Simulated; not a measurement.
# NbC/SiC/TiC: conductance against the thickness of the layer, part 4 of 6

Aim: the conductance of NbC/SiC/TiC junctions as the barrier thickens. The lower electrode is NbC rock salt(111), the upper one TiC rock salt(111); the barrier is SiC zinc blende(111) (whole bilayers). In the first transport cell, after relaxation, the nearest pair of electrode and barrier is C–C at 3.04 Å, at a slant, too long for a bond, at the lower face and C–Si at 1.87 Å, along the normal, at the upper one. A gap without bonds adds to the barrier. All share a net of side 3.182 Å, which strains the lower electrode by +0.0 %, the upper one by +3.9 % and the barrier by +2.7 %, against typed lattice constants near PBE's. The first steps treat the bulk electrodes alone.

PBE DFT, plane waves, PAW files (the session's first sound run).

So far, transmission at the Fermi level (a spin, zone mean): step 5 (the open system: T(E)) 0.0454. Also channels of the lower lead: step 5 1.33.

### 6. Conductance on a fine mesh, atomic planes in the barrier 4, gap between the electrodes 7.24 Å

Level of this step: PBE DFT, plane waves, PAW files; ballistic transmission by layer matching between semi-infinite leads.

System of this step: NbC/SiC/TiC. The cell holds 34 atoms: 18 C, 7 Nb, 2 Si and 7 Ti. Cell: a = 3.182 Å, b = 3.182 Å, c = 55.826 Å, α = 90.0°, β = 90.0°, γ = 120.0°. Regions: left electrode, 15 atoms (8 C and 7 Nb); barrier, 4 atoms (2 C and 2 Si); right electrode, 15 atoms (8 C and 7 Ti). Vacuum lies along c.

The conductance needs T(E) within ten thermal energies of the Fermi level, on steps under 1.5 kT, and a finer mesh (30×30), since the current can rest on few wavevectors.

File input.yaml:

```yaml
crystal:
  lattice:
    - [3.182, 0.0, 0.0]
    - [-1.591, 2.7556928348, 0.0]
    - [0.0, 0.0, 55.8264983541]
  atoms:
    - { symbol: C, position: [0.66666667, 0.33333333, 0.1253884841] }
    - { symbol: Nb, position: [0.0, 0.0, 0.1485241958] }
    - { symbol: C, position: [0.33333333, 0.66666667, 0.1716599075] }
    - { symbol: Nb, position: [0.66666667, 0.33333333, 0.1947956192] }
    - { symbol: C, position: [0.0, 0.0, 0.2179313309] }
    - { symbol: Nb, position: [0.33333333, 0.66666667, 0.2410670426] }
    - { symbol: C, position: [0.66666667, 0.33333333, 0.2642027543] }
    - { symbol: Nb, position: [0.0, 0.0, 0.287338466] }
    - { symbol: C, position: [0.33333333, 0.66666667, 0.3104741777] }
    - { symbol: Nb, position: [0.66666667, 0.33333333, 0.3336098894] }
    - { symbol: C, position: [0.0, 0.0, 0.3567456011] }
    - { symbol: Nb, position: [0.33333333, 0.66666667, 0.3798813128] }
    - { symbol: C, position: [0.66666667, 0.33333333, 0.4030170246] }
    - { symbol: Nb, position: [0.0, 0.0, 0.4261527363] }
    - { symbol: C, position: [0.33333333, 0.66666667, 0.4440274233] }
    - { symbol: C, position: [0.66666667, 0.33333333, 0.4874249932] }
    - { symbol: Si, position: [0.0, 0.0, 0.4935536334] }
    - { symbol: C, position: [0.0, 0.0, 0.5289399489] }
    - { symbol: Si, position: [0.33333333, 0.66666667, 0.5402131793] }
    - { symbol: C, position: [0.33333333, 0.66666667, 0.5737033833] }
    - { symbol: Ti, position: [0.66666667, 0.33333333, 0.5898690134] }
    - { symbol: C, position: [0.0, 0.0, 0.6117722828] }
    - { symbol: Ti, position: [0.33333333, 0.66666667, 0.6336755522] }
    - { symbol: C, position: [0.66666667, 0.33333333, 0.6555788216] }
    - { symbol: Ti, position: [0.0, 0.0, 0.6774820911] }
    - { symbol: C, position: [0.33333333, 0.66666667, 0.6993853605] }
    - { symbol: Ti, position: [0.66666667, 0.33333333, 0.7212886299] }
    - { symbol: C, position: [0.0, 0.0, 0.7431918994] }
    - { symbol: Ti, position: [0.33333333, 0.66666667, 0.7650951688] }
    - { symbol: C, position: [0.66666667, 0.33333333, 0.7869984382] }
    - { symbol: Ti, position: [0.0, 0.0, 0.8089017076] }
    - { symbol: C, position: [0.33333333, 0.66666667, 0.8308049771] }
    - { symbol: Ti, position: [0.66666667, 0.33333333, 0.8527082465] }
    - { symbol: C, position: [0.0, 0.0, 0.8746115159] }
kpoints:
  mp_grid: { grid: [12, 12, 1] }
scf:
  occupations: { method: fermi_dirac, width: 0.1 }
  max_iter: 150
hamiltonian:
  xc: pbe
output:
  transmission:
    kmesh: [30, 30]
    e_range: [-0.26, 0.27]
    de: 0.0375
    leads: [[6, 8], [26, 28]]
```

On the command line:

```sh
$ dft run input.yaml --threads 4 --pin off --max-ram 12288MiB --backend cpu --events-out ev --progress --plain --runs-dir out
```

Numbers of over 12 decimals in the logs are rounded to 6 here.

What it wrote:

```text
[...]
Crystal: 34 atoms, lattice volume = 489.521 Å³
Basis set: ecut = 420 eV, 9679 PW (Γ)
Bands: 162, of which v1, the nominal top of the filled ones, is band 128 counted from 1 (127 counted from 0)
Symmetry: 6 space group operations
[...]
k-points: 19 of 144 (time reversal used)
[...]
SCF iter   1: F=—  HF=-55158.042820 eV  |F-HF|=—  |Δ(HF+E_count)|=         —  Δρ=1.71e-2  dr2=2.39e2  ethr=1.77e-3  ⟨swp⟩=6.9  Hψ=14123  notcnv=0
[...]
SCF iter  11: F=-55157.244792 eV  HF=-55157.244792 eV  |F-HF|=2.45e-8  |Δ(HF+E_count)|=   2.09e-9  Δρ=1.42e-6  dr2=2.89e-8  ethr=3.92e-11  ⟨swp⟩=10.2  Hψ=8384  notcnv=0
SCF 1 converged in 11 iterations: F = -55157.244792 eV  dr2 = 2.89e-8
[...]
transmission: 386 of 3822 steps passed
transmission: 768 of 3822 steps passed
[...]
transmission: 3822 of 3822 steps passed
SCF converged after 11 iterations
Free energy (F): -55157.244792 eV
[...]
Internal energy: -55156.771279 eV  (E = F + TS)
E sigma→0 (E₀):  -55157.008036 eV
Entropy (-TS):   -0.473513 eV (-13.927 meV/atom)
Fermi energy:    9.533103 eV
[...]
--- Band table (eV; the first three rows and the last of 19) ---
  k-point 0: bands = [... 124 lower, 9.5731, 9.6522, 9.8482, 9.8482, 9.9215, 9.9215, 9.9680, 10.0867, ... 30 higher]
  k-point 1: bands = [... 124 lower, 9.5798, 9.7193, 9.7683, 9.8038, 9.8808, 9.8918, 10.0333, 10.0825, ... 30 higher]
  k-point 2: bands = [... 124 lower, 9.1517, 9.4420, 9.5199, 9.5494, 9.6674, 9.7333, 9.8440, 9.9772, ... 30 higher]
  k-point 18: bands = [... 124 lower, 9.0490, 9.0757, 9.3801, 9.5943, 10.3742, 10.3819, 10.3830, 10.7860, ... 30 higher]
--- Transmission ---
  basis      : 85 plane waves across, 42 finite elements along
  points     : 91, standing for a mesh of 30 x 30
  filling    : by the input's occupations and mesh, since the crystals that have channels conduct as metals do. If one of these is a semiconductor, that mesh has misplaced its level
[...]
filled         : 4.5 meV over the level at which it is neutral
    channels       : 1.273333e0 a spin
    conductance    : 1.1185e15 S/m² at 300 K; may be off by some 0.0 % by where its bands' edges are placed, 3.9 % from the k-mesh, 0.0 % from the distance to neutral
    slowest decay  : 0.1752 /Å at (0.3333, 0.3000)
[...]
filled         : 8.2 meV under the level at which it is neutral
    channels       : 4.166667e-1 a spin
[...]
slowest decay  : 0.0091 /Å at (0.4000, 0.1000)
  junction   : crystal 0 to crystal 1, 15.93 to 40.19 Å
    transmission   : 1.513825e-1 a spin
    conductance    : 1.3560e14 S/m² at 300 K (1.6255e14 on every other point, 1.3579e14 on every other energy)
    error estimate : 0.1 % from the energy spacing and 0.8 % from band edges of the leads and from resonances (wavevectors taken as independent; lower de), 13.6 % from the k-mesh, 48.0 % from the steps of its leads' Hamiltonians or their offsets (lay more layers), 2.7 % from the distance to neutral
    resistance     : 5.5770e-3 Ω µm² beyond half of each lead's own
```

The job ended after 2.8 min (4 threads of Arm Neoverse V2, shared host; peak memory 2.4 GiB).

Numbers from this step:

* free energy: -55157.2448 eV
* Fermi energy: 9.533 eV
* transmission at the Fermi level (a spin, zone mean): 0.1514
* channels of the lower lead: 1.273
* channels of the upper lead: 0.4167
* potential step in the lower lead: 65.2 meV
* ballistic conductance of the lower lead: 1.12e15 S/m²
* potential step in the upper lead: 34.9 meV
* ballistic conductance of the upper lead: 3.70e14 S/m²
* junction conductance: 1.36e14 S/m²
* error estimates by source, in the log's order: 0.1, 0.8, 13.6, 48, 2.7 %
* resistance-area product beyond the leads: 0.005577 Ω um²

One spin. Table of transmission, zone mean by energy, zero at the Fermi level:

```csv
energy (eV),"transmission, zone mean"
-0.260,0.0198
-0.223,0.0466
-0.185,0.0684
-0.147,0.0875
-0.110,0.108
-0.072,0.125
-0.035,0.137
0.003,0.151
0.040,0.173
0.077,0.192
0.115,0.214
0.152,0.232
0.190,0.245
0.228,0.255
0.265,0.280
```

One spin. Table of open channels, zone mean by energy, zero at the Fermi level:

```csv
energy (eV),lower lead,upper lead
-0.260,1.13,0.31
-0.223,1.13,0.317
-0.185,1.12,0.343
-0.147,1.21,0.343
-0.110,1.25,0.343
-0.072,1.25,0.37
-0.035,1.26,0.377
0.003,1.27,0.417
0.040,1.26,0.45
0.077,1.27,0.483
0.115,1.27,0.503
0.152,1.27,0.523
0.190,1.29,0.513
0.228,1.33,0.513
0.265,1.39,0.6
```

Transmission over k1 and k2. At 0.0025 eV from the Fermi level.

Ten even steps from '0' (0.000) to '9' (0.950), each cell a mean:
```
000210000000040000000000000000
010055000000073002000000000000
014456700000096445000000000000
001576890000078678100000000000
000049994000017999000000000000
000001352000000353000000000000
000000000000000000000000000000
000000000000242000000000000000
012121000003232321000001221000
013688620005188844100049975200
000156881001288786200039864000
000256894000226888140004887520
000134441000032544140000144331
000000000000000125210000000000
000000000000000000000000000000
000000000000013100000013100000
000000000000089850000049881000
000000000000097795000019878300
000000000000065579000003965540
000000000000031047000000065012
000000000000000004100000003200
000000000000000001000000000000
```
Columns: k1 (b1) from -0.5 to 0.467; rows upwards: k2 (b2) from -0.5 to 0.467.

G = 1.4e14 S/m² (1/G = 0.00737 Ω µm²). The largest error estimate is 48 %, from the leads' potential steps. In the worse lead the potential repeats within 65 meV, which the program flags as too much for a lead, so G carries that doubt. By hand, Landauer's formula with T at one energy: G = (e²/h) ΣT / A = 3.874e-5 S × 0.303 / 8.769 Å² = 1.3e14 S/m², with T summed over both spins. The printed value averages T over the Fermi window and is 1.0 times this.

### 7. Conductance, 36 atoms

System of this step: NbC/SiC/TiC. The cell holds 36 atoms: 19 C, 7 Nb, 3 Si and 7 Ti. Its edges and angles: a = 3.182 Å, b = 3.182 Å, c = 58.324 Å, α = 90.0°, β = 90.0°, γ = 120.0°. Regions: left electrode, 15 atoms (8 C and 7 Nb); barrier, 6 atoms (3 C and 3 Si); right electrode, 15 atoms (8 C and 7 Ti). Vacuum lies along c.

Barrier layers are added or taken out in the middle, and the relaxed faces stay.

File input.yaml:

```yaml
crystal:
  lattice:
    - [3.182, 0.0, 0.0]
    - [-1.591, 2.7556928348, 0.0]
    - [0.0, 0.0, 58.3238006776]
  atoms:
    - { symbol: C, position: [0.66666667, 0.33333333, 0.1200196132] }
    - { symbol: Nb, position: [0.0, 0.0, 0.1421647025] }
    - { symbol: C, position: [0.33333333, 0.66666667, 0.1643097917] }
    - { symbol: Nb, position: [0.66666667, 0.33333333, 0.186454881] }
    - { symbol: C, position: [0.0, 0.0, 0.2085999702] }
    - { symbol: Nb, position: [0.33333333, 0.66666667, 0.2307450595] }
    - { symbol: C, position: [0.66666667, 0.33333333, 0.2528901487] }
    - { symbol: Nb, position: [0.0, 0.0, 0.275035238] }
    - { symbol: C, position: [0.33333333, 0.66666667, 0.2971803273] }
    - { symbol: Nb, position: [0.66666667, 0.33333333, 0.3193254165] }
    - { symbol: C, position: [0.0, 0.0, 0.3414705058] }
    - { symbol: Nb, position: [0.33333333, 0.66666667, 0.363615595] }
    - { symbol: C, position: [0.66666667, 0.33333333, 0.3857606843] }
    - { symbol: Nb, position: [0.0, 0.0, 0.4079057735] }
    - { symbol: C, position: [0.33333333, 0.66666667, 0.4250151041] }
    - { symbol: C, position: [0.66666667, 0.33333333, 0.4665544814] }
    - { symbol: Si, position: [0.0, 0.0, 0.4724207061] }
    - { symbol: C, position: [0.0, 0.0, 0.5062918541] }
    - { symbol: Si, position: [0.33333333, 0.66666667, 0.5165744857] }
    - { symbol: C, position: [0.33333333, 0.66666667, 0.5491097483] }
    - { symbol: Si, position: [0.66666667, 0.33333333, 0.5599002827] }
    - { symbol: C, position: [0.66666667, 0.33333333, 0.5919565067] }
    - { symbol: Ti, position: [0.0, 0.0, 0.6074299585] }
    - { symbol: C, position: [0.33333333, 0.66666667, 0.6283953761] }
    - { symbol: Ti, position: [0.66666667, 0.33333333, 0.6493607936] }
    - { symbol: C, position: [0.0, 0.0, 0.6703262112] }
    - { symbol: Ti, position: [0.33333333, 0.66666667, 0.6912916288] }
    - { symbol: C, position: [0.66666667, 0.33333333, 0.7122570463] }
    - { symbol: Ti, position: [0.0, 0.0, 0.7332224639] }
    - { symbol: C, position: [0.33333333, 0.66666667, 0.7541878814] }
    - { symbol: Ti, position: [0.66666667, 0.33333333, 0.775153299] }
    - { symbol: C, position: [0.0, 0.0, 0.7961187165] }
    - { symbol: Ti, position: [0.33333333, 0.66666667, 0.8170841341] }
    - { symbol: C, position: [0.66666667, 0.33333333, 0.8380495516] }
    - { symbol: Ti, position: [0.0, 0.0, 0.8590149692] }
    - { symbol: C, position: [0.33333333, 0.66666667, 0.8799803868] }
kpoints:
  mp_grid: { grid: [12, 12, 1] }
scf:
  occupations: { method: fermi_dirac, width: 0.1 }
  max_iter: 150
hamiltonian:
  xc: pbe
output:
  transmission:
    kmesh: [30, 30]
    e_range: [-0.26, 0.27]
    de: 0.0375
    leads: [[6, 8], [28, 30]]
```

What it wrote:

```text
[...]
Crystal: 36 atoms, lattice volume = 511.419 Å³
Basis set: ecut = 420 eV, 10059 PW (Γ)
Bands: 168, of which v1, the nominal top of the filled ones, is band 132 counted from 1 (131 counted from 0)
Symmetry: 6 space group operations
[...]
k-points: 19 of 144 (time reversal used)
[...]
SCF iter   1: F=—  HF=-56045.126222 eV  |F-HF|=—  |Δ(HF+E_count)|=         —  Δρ=1.68e-2  dr2=2.16e2  ethr=1.77e-3  ⟨swp⟩=7.1  Hψ=14982  notcnv=0  defer=3
[...]
SCF iter  12: F=-56044.343214 eV  HF=-56044.343214 eV  |F-HF|=9.31e-9  |Δ(HF+E_count)|=   2.42e-9  Δρ=8.10e-7  dr2=1.13e-8  ethr=3.80e-11  ⟨swp⟩=2.1  Hψ=5752  notcnv=0
SCF 1 converged in 12 iterations: F = -56044.343214 eV  dr2 = 1.13e-8
[...]
transmission: 413 of 4095 steps passed
transmission: 822 of 4095 steps passed
[...]
transmission: 4095 of 4095 steps passed
SCF converged after 12 iterations
Free energy (F): -56044.343214 eV
[...]
Internal energy: -56043.863831 eV  (E = F + TS)
E sigma→0 (E₀):  -56044.103522 eV
Entropy (-TS):   -0.479383 eV (-13.316 meV/atom)
Fermi energy:    9.516630 eV
[...]
--- Band table (eV; the first three rows and the last of 19) ---
  k-point 0: bands = [... 128 lower, 9.5585, 9.6605, 9.8327, 9.8327, 9.9065, 9.9065, 9.9770, 10.0560, ... 32 higher]
  k-point 1: bands = [... 128 lower, 9.5987, 9.7166, 9.7533, 9.7934, 9.8761, 9.8788, 10.0080, 10.0663, ... 32 higher]
  k-point 2: bands = [... 128 lower, 9.1355, 9.4380, 9.5153, 9.5291, 9.6515, 9.7179, 9.8502, 9.9677, ... 32 higher]
  k-point 18: bands = [... 128 lower, 9.0367, 9.0668, 9.3601, 9.3639, 10.3576, 10.3657, 10.3668, 10.7704, ... 32 higher]
--- Transmission ---
  basis      : 85 plane waves across, 45 finite elements along
  points     : 91, standing for a mesh of 30 x 30
[...]
filled         : 4.7 meV over the level at which it is neutral
    channels       : 1.273333e0 a spin
[...]
slowest decay  : 0.1751 /Å at (0.3333, 0.3000)
[...]
filled         : 8.5 meV under the level at which it is neutral
    channels       : 4.166667e-1 a spin
[...]
slowest decay  : 0.0096 /Å at (0.4000, 0.1000)
  junction   : crystal 0 to crystal 1, 15.93 to 42.68 Å
    transmission   : 4.937384e-2 a spin
[...]
resistance     : 2.0209e-2 Ω µm² beyond half of each lead's own
```

Elapsed: 3 min, on 4 threads; peak memory 2.6 GiB; 11 min of CPU time.

Numbers from this step:

```yaml
free_energy: -56044.3432 eV
fermi_energy: 9.517 eV
transmission_at_the_fermi_level_a_spin_zone_mean: 0.04937
potential_step_in_the_lower_lead: 65.8 meV
potential_step_in_the_upper_lead: 32.9 meV
junction_conductance: 4.54e13 S/m²
error_estimates_by_source_in_the_log_s_order: 0.2, 0, 15, 79, 5 %
resistance_area_product_beyond_the_leads: 0.02021 Ω um²
```

One spin. Transmission, zone mean against energy, zero at the Fermi level:

```csv
energy (eV),"transmission, zone mean"
-0.260,0.00515
-0.223,0.00606
-0.185,0.00801
-0.147,0.0108
-0.110,0.0195
-0.072,0.0295
-0.035,0.0425
0.003,0.0494
0.040,0.0655
0.077,0.0740
0.115,0.0848
0.152,0.0959
0.190,0.108
0.228,0.107
0.265,0.116
```

One spin. Table of open channels, zone mean by energy, zero at the Fermi level:

```csv
energy (eV),lower lead,upper lead
-0.260,1.13,0.31
-0.223,1.13,0.317
-0.185,1.12,0.343
-0.147,1.21,0.33
-0.110,1.25,0.343
-0.072,1.25,0.37
-0.035,1.26,0.377
0.003,1.27,0.417
0.040,1.26,0.45
0.077,1.27,0.483
0.115,1.27,0.503
0.152,1.27,0.523
0.190,1.29,0.513
0.228,1.33,0.513
0.265,1.39,0.6
```

Transmission over k1 and k2. At 0.0025 eV from the Fermi level.

Values, 12 rows by 16 columns, each cell a mean:
```
0.026 0.025 0.026 0.002 0.000 0.000 0.004 0.043 0.005 0.048 0.000 0.000 0.000 0.000 0.000 0.020
0.007 0.035 0.194 0.198 0.018 0.000 0.009 0.213 0.197 0.031 0.000 0.000 0.000 0.000 0.000 0.000
0.000 0.000 0.115 0.306 0.114 0.002 0.002 0.104 0.334 0.098 0.000 0.000 0.000 0.000 0.000 0.000
0.000 0.000 0.000 0.014 0.019 0.002 0.000 0.001 0.024 0.010 0.000 0.000 0.000 0.000 0.000 0.000
0.017 0.007 0.030 0.013 0.001 0.006 0.058 0.119 0.068 0.008 0.000 0.004 0.027 0.016 0.011 0.019
0.017 0.033 0.238 0.309 0.060 0.008 0.071 0.584 0.558 0.138 0.011 0.030 0.248 0.302 0.070 0.019
0.037 0.041 0.067 0.197 0.090 0.003 0.017 0.129 0.505 0.219 0.040 0.001 0.058 0.196 0.091 0.030
0.000 0.000 0.000 0.000 0.000 0.000 0.000 0.007 0.028 0.035 0.016 0.000 0.000 0.000 0.000 0.000
0.000 0.000 0.000 0.000 0.000 0.000 0.004 0.089 0.060 0.003 0.000 0.021 0.089 0.045 0.000 0.000
0.000 0.000 0.000 0.000 0.000 0.000 0.008 0.223 0.389 0.070 0.000 0.014 0.232 0.376 0.068 0.000
0.010 0.000 0.000 0.000 0.000 0.000 0.004 0.059 0.106 0.055 0.000 0.000 0.013 0.092 0.079 0.030
0.027 0.022 0.000 0.000 0.000 0.000 0.006 0.044 0.005 0.039 0.000 0.000 0.000 0.001 0.025 0.017
```
Columns: k1 (b1) from -0.5 to 0.467; rows upwards: k2 (b2) from -0.5 to 0.467.

G = 4.5e13 S/m² (1/G = 0.0220 Ω µm²), 0.34 times the step before of this kind. The largest error estimate is 79 %, from the leads' potential steps. In the worse lead the potential repeats within 66 meV, which the program flags as too much for a lead, so G carries that doubt.

(Part 4 of 6 ends here.)

[Logs are printed without paths, hosts, clocks, repeated set-up lines and the standing remarks that a program may print on its own settings, such as how far it seeks lower states.]

[Hosts, paths, dates, database ids (printed as entryN), source tags and the programs' standing remarks are cut or masked in the printed files.]
